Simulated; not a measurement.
Consider FeO2 (1T sheet).

The cell holds 3 atoms: 1 Fe and 2 O. Its edges and angles: a = 2.816 Å, b = 2.816 Å, c = 28.557 Å, α = 90.0°, β = 90.0°, γ = 120.0°. Vacuum lies along c.

```
Fe O
1.0
     0.00000    1.99111    1.99111
     1.99111   -1.99111    0.00000
    16.48761   16.48761  -16.48761
Fe O
1 2
Direct
  0.00000 0.00000 0.32179
  0.33333 0.66667 0.35433
  0.66667 0.33333 0.28925
```

The structure was relaxed with PBE. The structure was generated from a model, not taken from a measurement. The runs that relaxed it are not among those shown. The program's search for lower electronic states was switched off, so nothing shows that the state found is the lowest. PAW set soft_2, made with PBE.

A constrained-RPA run (non-magnetic PBE; Fe t2g, bands v2 to c1, 6×6×1 mesh, medium accuracy) builds 3 functions on bands 1.8 eV wide, with 4.0 electrons in the window. The bare on-site interaction is 17.9 eV and the bare J 0.61 eV.

Estimate U, U′ and J.

On the Fe t2g shell, U = 3.91 eV (22 % of the bare value), U′ = 2.99 eV, J = 0.44 eV.

The parent state is non-magnetic and the interaction static (zero frequency); U depends on the window and the orbitals, so it belongs to this model alone. A model of the t2g bands alone assumes low spin; where the ion is high-spin, as for many Cr, Mn, Fe and Co compounds, the eg bands are needed too.

The run (SCF and constrained RPA, PBE, FeO2, 3 atoms, k-mesh 12×12×1, cutoff 420 eV, screening k-mesh 6×6×1) took 61 s on 4 threads of Arm Neoverse V1, shared host.

[Paths, hosts, dates, memory and timing lines, banners, echoed tables and standing remarks are left out of the program output.]

[Logs are printed without paths, hosts, clocks, repeated set-up lines and the standing remarks that a program may print on its own settings, such as how far it seeks lower states.]

[Runs of the session that timed out or met a known fault of the program may be left out.]

[Hosts, paths, dates, database ids (printed as entryN), source tags and the programs' standing remarks are cut or masked in the printed files.]
